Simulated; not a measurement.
# LiH (001) on SrIrO3(001): work function and capacitance, part 2 of 3

How does LiH (001) on SrIrO3(001) act as a gate dielectric or work-function layer?

Plane-wave DFT, LDA, built-in PAW (the session's first sound run).

So far. Step 7 (Field on, atoms free, 19 atoms, units 1, field -0.1 V/Å): The dipole is -0.393 e·Å.

## Step 8: Film on the metal, relaxed, 23 atoms, units 2

System of this step: 2 units of LiH (001) on SrIrO3(001). The cell holds 23 atoms: 3 Sr, 9 O, 3 Ir, 4 Li and 4 H. Its edges and angles: a = 4.080 Å, b = 4.080 Å, c = 31.662 Å, α = 90.0°, β = 90.0°, γ = 90.0°. Regions: metal, 15 atoms (3 Sr, 9 O and 3 Ir); film, 8 atoms (4 Li and 4 H). Vacuum lies along c.

The next thickness, treated alike, to see whether the work function has settled and what the added layers screen.

Contents of input.yaml:

```yaml
crystal:
  lattice:
    - [4.0800000039, 0.0, 0.0]
    - [0.0, 4.0800000039, 0.0]
    - [0.0, 0.0, 31.6624718662]
  atoms:
    - { symbol: Sr, position: [0.0, 0.0, 0.2842481799] }
    - { symbol: O, position: [0.5, 0.5, 0.2842481799] }
    - { symbol: Ir, position: [0.5, 0.5, 0.345029738] }
    - { symbol: O, position: [0.0, 0.5, 0.345029738] }
    - { symbol: O, position: [0.5, 0.0, 0.345029738] }
    - { symbol: Sr, position: [0.0, 0.0, 0.4058112961] }
    - { symbol: O, position: [0.5, 0.5, 0.4058112961] }
    - { symbol: Ir, position: [0.5, 0.5, 0.4665928542] }
    - { symbol: O, position: [0.0, 0.5, 0.4665928542] }
    - { symbol: O, position: [0.5, 0.0, 0.4665928542] }
    - { symbol: Sr, position: [0.0, 0.0, 0.5273744123] }
    - { symbol: O, position: [0.5, 0.5, 0.5273744123] }
    - { symbol: Ir, position: [0.5, 0.5, 0.5881559704] }
    - { symbol: O, position: [0.0, 0.5, 0.5881559704] }
    - { symbol: O, position: [0.5, 0.0, 0.5881559704] }
    - { symbol: Li, position: [0.5, 0.0, 0.6513222326] }
    - { symbol: Li, position: [0.0, 0.5, 0.6513222326] }
    - { symbol: H, position: [0.5, 0.5, 0.6513222326] }
    - { symbol: H, position: [0.0, 0.0, 0.6513222326] }
    - { symbol: Li, position: [0.5, 0.5, 0.7157518201] }
    - { symbol: Li, position: [0.0, 0.0, 0.7157518201] }
    - { symbol: H, position: [0.5, 0.0, 0.7157518201] }
    - { symbol: H, position: [0.0, 0.5, 0.7157518201] }
kpoints:
  mp_grid: { grid: [8, 8, 1] }
hamiltonian:
  xc: lda
scf:
  occupations: { method: fermi_dirac, width: 0.1 }
  convergence: { dr2_threshold: 1.0e-09 }
efield:
  axis: 3
  dipole_correction: true
  ramp_position: 0.97
  ramp_width: 0.06
relax:
  f_tol: 0.005
  max_steps: 90
  constraints: [{ sites: [0, 1, 2, 3, 4] }]
output:
  dos: { projected: true, e_range: [-8, 6] }
  bader: true
  write_potential: true
  write_density: true
  volumetric_format: npy
  elf: true
```

Started as:

```console
$ dft run input.yaml --threads 4 --pin off --max-ram 12288MiB --backend cpu --events-out ev --progress --plain --runs-dir out
```

Wall time 6.6 min (4 threads of Arm Neoverse V1, shared host); peak memory 1.8 GiB.

Relaxation path:

| step | energy less that of the first step (eV) | largest force component (eV/Å) |
| --- | --- | --- |
| 1 | 0.0000 | 2.4002 |
| 2 | -0.6064 | 2.2132 |
| 3 | -0.7007 | 4.3692 |
| 4 | -1.0474 | 1.9035 |
| 5 | -1.1130 | 1.0065 |
| 6 | -1.1569 | 0.1801 |
| 7 | -1.1678 | 0.0766 |
| 8 | -1.1688 | 0.0247 |
| 9 | -1.1691 | 0.0085 |
| 10 | -1.1691 | 0.0069 |
| 11 | -1.1691 | 0.0105 |
| 12 | -1.1691 | 0.0021 |

Relaxation step 11 was tried and not accepted.

The run keeps the 8 symmetry operations that it works with, so distortions that break them were not tested.

The atoms that moved most (Å):

| atom | dx | dy | dz | length |
| --- | --- | --- | --- | --- |
| Li21 | 0.000 | 0.000 | -0.468 | 0.468 |
| Li17 | 0.000 | 0.000 | -0.425 | 0.425 |
| Li16 | 0.000 | 0.000 | -0.425 | 0.425 |
| H18 | 0.000 | 0.000 | -0.410 | 0.410 |
| H23 | 0.000 | 0.000 | -0.377 | 0.377 |
| H22 | 0.000 | 0.000 | -0.377 | 0.377 |
| O15 | 0.000 | 0.000 | -0.353 | 0.353 |
| O14 | 0.000 | 0.000 | -0.353 | 0.353 |

This step gave:

| Quantity | Value |
| --- | --- |
| energy at zero smearing | -51193.3038 eV |
| work function, upper face | 3.564 eV |
| work function, lower face | 1.734 eV |
| dipole along the normal | -0.1684 e·Å |
| step between the vacuum levels | 1.831 eV |

The density of states has structure finer than the step of the table below, so its rows give means over 0.25 eV, whole bins alone (the curve runs from -8 to 2 eV). Peaks (eV: height): -3.470: 27.9, -3.370: 25.7, -2.910: 23.5, -2.840: 17.2, -2.210: 28.1, -1.510: 18.1, -0.070: 27.8.

Table of density of states by energy, zero at the Fermi level; means over each step:

| energy (eV) | density of states (states/eV a cell) |
| --- | --- |
| -7.75 | 5.44 |
| -7.50 | 5.90 |
| -7.25 | 7.47 |
| -7.00 | 9.90 |
| -6.75 | 8.75 |
| -6.50 | 8.18 |
| -6.25 | 8.69 |
| -6.00 | 9.61 |
| -5.75 | 11.7 |
| -5.50 | 10.6 |
| -5.25 | 10.8 |
| -5.00 | 9.57 |
| -4.75 | 7.38 |
| -4.50 | 6.77 |
| -4.25 | 6.35 |
| -4.00 | 7.97 |
| -3.75 | 7.03 |
| -3.50 | 17.2 |
| -3.25 | 12.0 |
| -3.00 | 14.0 |
| -2.75 | 14.1 |
| -2.50 | 11.9 |
| -2.25 | 12.4 |
| -2.00 | 9.62 |
| -1.75 | 2.57 |
| -1.50 | 7.26 |
| -1.25 | 5.42 |
| -1.00 | 9.58 |
| -0.75 | 8.90 |
| -0.50 | 7.86 |
| -0.25 | 9.56 |
| 0.00 | 14.3 |
| 0.25 | 8.00 |
| 0.50 | 3.46 |
| 0.75 | 3.28 |
| 1.00 | 3.57 |
| 1.25 | 3.64 |
| 1.50 | 3.45 |
| 1.75 | 4.64 |

Projected DOS per atom over height of the atomic layer and energy from the Fermi level. Layers: SrO IrO2 SrO IrO2 SrO IrO2 Li2H2 Li2H2 from below.

Values in states/eV, 22 rows by 8 columns, each cell a mean:
```
0.26 0.16 0.04 0.17 0.05 0.34 0.07 0.04
0.23 0.21 0.03 0.24 0.03 0.30 0.04 0.01
0.20 0.26 0.02 0.25 0.02 0.30 0.02 0.00
0.23 0.46 0.17 0.49 0.13 0.27 0.01 0.00
0.28 1.06 0.66 1.19 0.51 0.55 0.01 0.01
0.11 0.99 0.03 0.85 0.13 0.74 0.02 0.02
0.38 0.75 0.04 0.56 0.41 0.97 0.06 0.14
0.07 0.21 0.02 0.28 0.09 0.69 0.29 0.20
0.05 0.22 0.09 0.46 0.13 0.50 0.22 0.18
0.62 0.72 0.25 0.86 0.49 1.09 0.12 0.18
1.02 1.10 0.29 1.13 0.43 0.83 0.07 0.41
0.46 1.03 0.58 0.95 0.43 0.86 0.08 0.26
0.50 0.41 0.71 0.41 0.36 0.74 0.15 0.35
0.70 0.25 0.28 0.30 0.22 0.58 0.10 0.24
0.64 0.42 0.17 0.43 0.21 0.72 0.02 0.02
0.43 0.71 0.12 0.79 0.29 1.00 0.09 0.01
0.35 1.22 0.10 0.94 0.46 0.62 0.25 0.03
0.21 0.96 0.18 0.66 0.52 0.80 0.13 0.03
0.12 0.72 0.57 0.78 0.33 0.56 0.02 0.00
0.09 0.75 0.65 0.72 0.32 0.78 0.07 0.00
0.08 0.35 0.50 0.50 0.31 0.75 0.14 0.01
0.02 0.69 0.11 0.71 0.05 0.30 0.02 0.00
```
Columns: height of the atomic layer (Å) from 9 to 22.3 (not evenly spaced); rows upwards: energy from the Fermi level (eV) from -7.95 to 1.95.

Electrostatic potential energy in the ca plane at fractional y = 0.500, with atoms of O and Ir and Li and H within 0.2 Å of it. With pseudopotentials it is smooth inside the atoms' cores, unlike the true potential.

Ten even steps from '0' (-63 eV) to '9' (7 eV), each cell a mean:
```
53379999996336999999732698656899769999999999
87799999999779999999977899878999999999999999
87789999998778999999987789999999999999999999
42258977886324798789852258999999878999999999
10027633573001574248620016758998646899999999
00016522462000463137610015637998545899999999
20147855784102686468730037889998767899999999
65579999997556899999975578999999989999999999
98899999999889999999988899989999999999999999
74589999998458999999854799767999989999999999
51269999995226999999621598545899538999999999
```
Columns run along c (16.0 Å, from fractional 0.33 to 0.83 of the cell; values clipped at the 3rd and 97th percentile), rows up along a (4.1 Å). Atoms in or near the plane, at fractional coordinates: Ir at (0.35, 0.50), O at (0.35, 0.00), O at (0.41, 0.50), Ir at (0.46, 0.50), O at (0.46, 0.00), O at (0.52, 0.50), Ir at (0.59, 0.50), O at (0.58, 0.00), Li at (0.64, 0.00), H at (0.64, 0.50), Li at (0.71, 0.50), H at (0.70, 0.00).

Valence density in the ca plane at fractional y = 0.500, with atoms of O and Ir and Li and H within 0.2 Å of it. It is the smooth field of the valence electrons, not physical close to the nuclei.

Values in e/Å³, 6 rows by 16 columns, each cell a mean:
```
0.1 0.4 2.9 0.3 0.1 1.2 2.3 0.1 0.1 2.3 1.3 1.4 0.3 0.4 0.2 0.0
0.5 0.4 1.3 0.4 0.5 0.6 1.2 0.4 0.4 0.7 1.1 0.2 0.1 0.1 0.1 0.0
4.2 1.8 7.2 1.8 4.2 2.8 6.5 2.2 3.4 3.4 5.9 0.9 0.2 1.5 1.5 0.0
2.9 1.4 5.6 1.3 2.9 2.2 5.0 1.6 2.3 2.6 4.6 0.7 0.2 0.8 0.8 0.0
0.2 0.3 0.9 0.3 0.2 0.5 0.8 0.2 0.2 0.6 0.7 0.2 0.1 0.1 0.1 0.0
0.0 0.6 4.3 0.4 0.1 1.8 3.3 0.1 0.1 3.3 1.8 2.6 0.6 0.6 0.3 0.0
```
Columns run along c (16.0 Å, from fractional 0.27 to 0.78 of the cell), rows up along a (4.1 Å). Atoms in or near the plane, at fractional coordinates: O at (0.28, 0.50), Ir at (0.35, 0.50), O at (0.35, 0.00), O at (0.41, 0.50), Ir at (0.46, 0.50), O at (0.46, 0.00), O at (0.52, 0.50), Ir at (0.59, 0.50), O at (0.58, 0.00), Li at (0.64, 0.00), H at (0.64, 0.50), Li at (0.71, 0.50), H at (0.70, 0.00).

ELF in the ca plane at fractional y = 0.500, with atoms of O and Ir and Li and H within 0.2 Å of it. It is the smooth field of the valence electrons, not physical close to the nuclei.

Ten even steps from '0' (0.04 × 1e-1) to '9' (9.94 × 1e-1), each cell a mean:
```
00026756751002686675100158667514950599999984
21003566420000256652000024665310100489999852
66311222212442122221145211222223220134444320
88632444325775234442478732444436873000100000
76753656527667346563576752656537996106960000
74662645427557345453564752555538997107981000
87742656426776246553577742566537995102530000
77521222213663122221267511222334541011111100
43101344210210134431012112443221000268888631
10015777630001477774100047777412520599999973
00037846861003784586200268547616970599999985
```
Columns run along c (16.0 Å, from fractional 0.27 to 0.78 of the cell), rows up along a (4.1 Å). Atoms in or near the plane, at fractional coordinates: O at (0.28, 0.50), Ir at (0.35, 0.50), O at (0.35, 0.00), O at (0.41, 0.50), Ir at (0.46, 0.50), O at (0.46, 0.00), O at (0.52, 0.50), Ir at (0.59, 0.50), O at (0.58, 0.00), Li at (0.64, 0.00), H at (0.64, 0.50), Li at (0.71, 0.50), H at (0.70, 0.00).

The relaxation took 12 steps and lowered the energy by 1.2 eV; the largest force on the free atoms ends at 0.0021 eV/Å.

The work function is now 3.56 eV, -1.79 eV from the bare metal.

## Step 9: Single point, 23 atoms, units 2, field 0.1 V/Å

Contents of input.yaml:

```yaml
crystal:
  lattice:
    - [4.0800000039, 0.0, 0.0]
    - [0.0, 4.0800000039, 0.0]
    - [0.0, 0.0, 31.6624718662]
  atoms:
    - { symbol: Sr, position: [0.0, 0.0, 0.2842481799] }
    - { symbol: O, position: [0.5, 0.5, 0.2842481799] }
    - { symbol: Ir, position: [0.5, 0.5, 0.345029738] }
    - { symbol: O, position: [0.0, 0.5, 0.345029738] }
    - { symbol: O, position: [0.5, 0.0, 0.345029738] }
    - { symbol: Sr, position: [0.0, 0.0, 0.4064792612] }
    - { symbol: O, position: [0.5, 0.5, 0.4050221559] }
    - { symbol: Ir, position: [0.5, 0.5, 0.4643524551] }
    - { symbol: O, position: [0.0, 0.5, 0.4606456832] }
    - { symbol: O, position: [0.5, 0.0, 0.4606456832] }
    - { symbol: Sr, position: [0.0, 0.0, 0.5289868721] }
    - { symbol: O, position: [0.5, 0.5, 0.5232828863] }
    - { symbol: Ir, position: [0.5, 0.5, 0.5872849018] }
    - { symbol: O, position: [0.0, 0.5, 0.5770161881] }
    - { symbol: O, position: [0.5, 0.0, 0.5770161881] }
    - { symbol: Li, position: [0.5, 0.0, 0.6378991457] }
    - { symbol: Li, position: [0.0, 0.5, 0.6378991457] }
    - { symbol: H, position: [0.5, 0.5, 0.6383688788] }
    - { symbol: H, position: [0.0, 0.0, 0.6460699405] }
    - { symbol: Li, position: [0.5, 0.5, 0.7074919904] }
    - { symbol: Li, position: [0.0, 0.0, 0.7009625755] }
    - { symbol: H, position: [0.5, 0.0, 0.7038330764] }
    - { symbol: H, position: [0.0, 0.5, 0.7038330764] }
kpoints:
  mp_grid: { grid: [8, 8, 1] }
hamiltonian:
  xc: lda
scf:
  occupations: { method: fermi_dirac, width: 0.1 }
  convergence: { dr2_threshold: 1.0e-10 }
efield:
  axis: 3
  dipole_correction: true
  ramp_position: 0.97
  ramp_width: 0.06
  amplitude: 0.1
output:
  write_potential: true
  write_density: true
  volumetric_format: npy
```

Wall time 70 s (4 threads); peak memory 1.8 GiB; 4.6 min of CPU time.

The dipole is -0.00812 e·Å.

## Step 10: Single point, 23 atoms, units 2, field -0.1 V/Å

input.yaml, as its differences from that of step 9:

```diff
@@ -41,3 +41,3 @@
   ramp_width: 0.06
-  amplitude: 0.1
+  amplitude: -0.1
 output:
```

Run time: 70 s. Hardware: 4 threads; peak memory 1.8 GiB.

The dipole is -0.320 e·Å.

## Step 11: Field on, atoms free, 23 atoms, units 2, field 0.1 V/Å

The same pair of relaxations in the field for this thickness.

input.yaml, as its differences from that of step 10:

```diff
@@ -41,3 +41,7 @@
   ramp_width: 0.06
-  amplitude: -0.1
+  amplitude: 0.1
+relax:
+  f_tol: 0.001
+  max_steps: 60
+  constraints: [{ sites: [0, 1, 2, 3, 4] }]
 output:
```

Wall time 2.6 min (4 threads); peak memory 1.6 GiB.

Relaxation path:

| step | energy less that of the first step (eV) | largest force component (eV/Å) |
| --- | --- | --- |
| 1 | 0.0000 | 0.0267 |
| 2 | 0.0008 | 0.0544 |
| 3 | -0.0003 | 0.0085 |
| 4 | -0.0003 | 0.0023 |
| 5 | -0.0003 | 0.0008 |

Relaxation step 2 was tried and not accepted.

The run keeps the 8 symmetry operations that it works with, so distortions that break them were not tested.

The atoms that moved most (Å):

| atom | dx | dy | dz | length |
| --- | --- | --- | --- | --- |
| Li20 | 0.000 | 0.000 | 0.011 | 0.011 |

Final coordinates:

```xyz
23
Lattice="4.0800 0.0000 0.0000 0.0000 4.0800 0.0000 0.0000 0.0000 31.6625" Properties=species:S:1:pos:R:3
Sr    0.0000    0.0000    9.0000
O     2.0400    2.0400    9.0000
Ir    2.0400    2.0400   10.9245
O     0.0000    2.0400   10.9245
O     2.0400    0.0000   10.9245
Sr    0.0000    0.0000   12.8699
O     2.0400    2.0400   12.8239
Ir    2.0400    2.0400   14.7024
O     0.0000    2.0400   14.5845
O     2.0400    0.0000   14.5845
Sr    0.0000    0.0000   16.7507
O     2.0400    2.0400   16.5678
Ir    2.0400    2.0400   18.5954
O     0.0000    2.0400   18.2705
O     2.0400    0.0000   18.2705
Li    2.0400    0.0000   20.2010
Li    0.0000    2.0400   20.2010
H     2.0400    2.0400   20.2123
H     0.0000    0.0000   20.4541
Li    2.0400    2.0400   22.4115
Li    0.0000    0.0000   22.1936
H     2.0400    0.0000   22.2810
H     0.0000    2.0400   22.2810
```

The relaxation took 5 steps and lowered the energy by 3.3e-4 eV; the largest force on the free atoms ends at 7.9e-4 eV/Å.

The dipole is -0.00153 e·Å.

## Step 12: Relaxing in the field, 23 atoms, units 2, field -0.1 V/Å

input.yaml, as its differences from that of step 11:

```diff
@@ -41,3 +41,3 @@
   ramp_width: 0.06
-  amplitude: 0.1
+  amplitude: -0.1
 relax:
```

It took 2.6 min on 4 threads; peak memory 1.6 GiB; 10 min of CPU time.

Step by step:

| step | energy less that of the first step (eV) | largest force component (eV/Å) |
| --- | --- | --- |
| 1 | 0.0000 | 0.0268 |
| 2 | 0.0007 | 0.0553 |
| 3 | -0.0003 | 0.0072 |
| 4 | -0.0003 | 0.0019 |
| 5 | -0.0003 | 0.0008 |

Relaxation step 2 was tried and not accepted.

The run keeps the 8 symmetry operations that it works with, so distortions that break them were not tested.

The atoms that moved most (Å):

| atom | dx | dy | dz | length |
| --- | --- | --- | --- | --- |
| Li20 | 0.000 | 0.000 | -0.010 | 0.010 |

The relaxation took 5 steps and lowered the energy by 3.3e-4 eV; the largest force on the free atoms ends at 8.2e-4 eV/Å.

The dipole is -0.327 e·Å.

## Step 13: Film on the metal, relaxed, 27 atoms, units 3

System of this step: 3 units of LiH (001) on SrIrO3(001). The cell holds 27 atoms: 3 Sr, 9 O, 3 Ir, 6 Li and 6 H. Its edges and angles: a = 4.080 Å, b = 4.080 Å, c = 33.702 Å, α = 90.0°, β = 90.0°, γ = 90.0°. Regions: metal, 15 atoms (3 Sr, 9 O and 3 Ir); film, 12 atoms (6 Li and 6 H). Vacuum lies along c.

Contents of input.yaml:

```yaml
crystal:
  lattice:
    - [4.0800000039, 0.0, 0.0]
    - [0.0, 4.0800000039, 0.0]
    - [0.0, 0.0, 33.7024718662]
  atoms:
    - { symbol: Sr, position: [0.0, 0.0, 0.2670427272] }
    - { symbol: O, position: [0.5, 0.5, 0.2670427272] }
    - { symbol: Ir, position: [0.5, 0.5, 0.3241451967] }
    - { symbol: O, position: [0.0, 0.5, 0.3241451967] }
    - { symbol: O, position: [0.5, 0.0, 0.3241451967] }
    - { symbol: Sr, position: [0.0, 0.0, 0.3812476663] }
    - { symbol: O, position: [0.5, 0.5, 0.3812476663] }
    - { symbol: Ir, position: [0.5, 0.5, 0.4383501358] }
[... 15 atom lines left out ...]
    - { symbol: Li, position: [0.5, 0.0, 0.7329572728] }
    - { symbol: Li, position: [0.0, 0.5, 0.7329572728] }
    - { symbol: H, position: [0.5, 0.5, 0.7329572728] }
    - { symbol: H, position: [0.0, 0.0, 0.7329572728] }
kpoints:
  mp_grid: { grid: [8, 8, 1] }
hamiltonian:
  xc: lda
scf:
  occupations: { method: fermi_dirac, width: 0.1 }
  convergence: { dr2_threshold: 1.0e-09 }
efield:
  axis: 3
  dipole_correction: true
  ramp_position: 0.97
  ramp_width: 0.06
relax:
  f_tol: 0.005
  max_steps: 90
  constraints: [{ sites: [0, 1, 2, 3, 4] }]
output:
  write_potential: true
  write_density: true
  volumetric_format: npy
```

It took 6.1 min on 4 threads; peak memory 1.8 GiB.

Relaxation path:

| step | energy less that of the first step (eV) | largest force component (eV/Å) |
| --- | --- | --- |
| 1 | 0.0000 | 2.4055 |
| 2 | -0.6215 | 2.2355 |
| 3 | -0.6714 | 5.0377 |
| 4 | -1.0474 | 2.1411 |
| 5 | -1.1484 | 0.9883 |
| 6 | -1.2010 | 0.1502 |
| 7 | -1.2063 | 0.0416 |
| 8 | -1.2077 | 0.0091 |
| 9 | -1.2077 | 0.0065 |
| 10 | -1.2077 | 0.0021 |

The run keeps the 8 symmetry operations that it works with, so distortions that break them were not tested.

The atoms that moved most (Å):

| atom | dx | dy | dz | length |
| --- | --- | --- | --- | --- |
| Li25 | 0.000 | 0.000 | -0.503 | 0.503 |
| Li24 | 0.000 | 0.000 | -0.503 | 0.503 |
| H26 | 0.000 | 0.000 | -0.449 | 0.449 |
| H27 | 0.000 | 0.000 | -0.446 | 0.446 |
| Li17 | 0.000 | 0.000 | -0.425 | 0.425 |
| Li16 | 0.000 | 0.000 | -0.425 | 0.425 |
| H18 | 0.000 | 0.000 | -0.410 | 0.410 |
| Li21 | 0.000 | 0.000 | -0.407 | 0.407 |

Final coordinates:

```cif
data_structure
_symmetry_space_group_name_H-M 'P 1'
_symmetry_Int_Tables_number 1
_cell_length_a 4.0800
_cell_length_b 4.0800
_cell_length_c 33.7025
_cell_angle_alpha 90.000
_cell_angle_beta 90.000
_cell_angle_gamma 90.000
_cell_volume 561.02
loop_
_atom_site_label
_atom_site_type_symbol
_atom_site_fract_x
_atom_site_fract_y
_atom_site_fract_z
_atom_site_occupancy
Sr1 Sr 0.00000 0.00000 0.26704 1
O2 O 0.50000 0.50000 0.26704 1
Ir3 Ir 0.50000 0.50000 0.32415 1
O4 O 0.00000 0.50000 0.32415 1
O5 O 0.50000 0.00000 0.32415 1
Sr6 Sr 0.00000 0.00000 0.38188 1
O7 O 0.50000 0.50000 0.38051 1
Ir8 Ir 0.50000 0.50000 0.43625 1
O9 O 0.00000 0.50000 0.43274 1
O10 O 0.50000 0.00000 0.43274 1
Sr11 Sr 0.00000 0.00000 0.49698 1
O12 O 0.50000 0.50000 0.49162 1
Ir13 Ir 0.50000 0.50000 0.55174 1
O14 O 0.00000 0.50000 0.54207 1
O15 O 0.50000 0.00000 0.54207 1
Li16 Li 0.50000 0.00000 0.59930 1
Li17 Li 0.00000 0.50000 0.59930 1
H18 H 0.50000 0.50000 0.59974 1
H19 H 0.00000 0.00000 0.60750 1
Li20 Li 0.50000 0.50000 0.66452 1
Li21 Li 0.00000 0.00000 0.66035 1
H22 H 0.50000 0.00000 0.66113 1
H23 H 0.00000 0.50000 0.66113 1
Li24 Li 0.50000 0.00000 0.71803 1
Li25 Li 0.00000 0.50000 0.71803 1
H26 H 0.50000 0.50000 0.71965 1
H27 H 0.00000 0.00000 0.71972 1
```

The relaxation took 10 steps and lowered the energy by 1.2 eV; the largest force on the free atoms ends at 0.0021 eV/Å.

The work function is now 3.80 eV, -1.56 eV from the bare metal.

## Step 14: Single point, 27 atoms, units 3, field 0.1 V/Å

Contents of input.yaml:

```yaml
crystal:
  lattice:
    - [4.0800000039, 0.0, 0.0]
    - [0.0, 4.0800000039, 0.0]
    - [0.0, 0.0, 33.7024718662]
  atoms:
    - { symbol: Sr, position: [0.0, 0.0, 0.2670427272] }
    - { symbol: O, position: [0.5, 0.5, 0.2670427272] }
    - { symbol: Ir, position: [0.5, 0.5, 0.3241451967] }
    - { symbol: O, position: [0.0, 0.5, 0.3241451967] }
    - { symbol: O, position: [0.5, 0.0, 0.3241451967] }
    - { symbol: Sr, position: [0.0, 0.0, 0.381880119] }
    - { symbol: O, position: [0.5, 0.5, 0.3805080937] }
    - { symbol: Ir, position: [0.5, 0.5, 0.4362500533] }
[... 15 atom lines left out ...]
    - { symbol: Li, position: [0.5, 0.0, 0.7180346868] }
    - { symbol: Li, position: [0.0, 0.5, 0.7180346868] }
    - { symbol: H, position: [0.5, 0.5, 0.7196469841] }
    - { symbol: H, position: [0.0, 0.0, 0.7197236159] }
kpoints:
  mp_grid: { grid: [8, 8, 1] }
hamiltonian:
  xc: lda
scf:
  occupations: { method: fermi_dirac, width: 0.1 }
  convergence: { dr2_threshold: 1.0e-10 }
efield:
  axis: 3
  dipole_correction: true
  ramp_position: 0.97
  ramp_width: 0.06
  amplitude: 0.1
output:
  write_potential: true
  write_density: true
  volumetric_format: npy
```

Run time: 90 s. Hardware: 4 threads; peak memory 2 GiB.

The dipole is -0.0157 e·Å.

## Step 15: Single point, 27 atoms, units 3, field -0.1 V/Å

input.yaml, as its differences from that of step 14:

```diff
@@ -45,3 +45,3 @@
   ramp_width: 0.06
-  amplitude: 0.1
+  amplitude: -0.1
 output:
```

Elapsed: 88 s, on 4 threads; peak memory 2 GiB; 5.8 min of CPU time.

The dipole is -0.355 e·Å.

(Part 2 of 3 ends here.)

[Logs are printed without paths, hosts, clocks, repeated set-up lines and the standing remarks that a program may print on its own settings, such as how far it seeks lower states.]

[Hosts, paths, dates, database ids (printed as entryN), source tags and the programs' standing remarks are cut or masked in the printed files.]

[Maps of the electrostatic potential energy from the program leave out the sawtooth potential of an applied field or a dipole correction, so their vacuum need not be flat; planar profiles and work functions include it.]
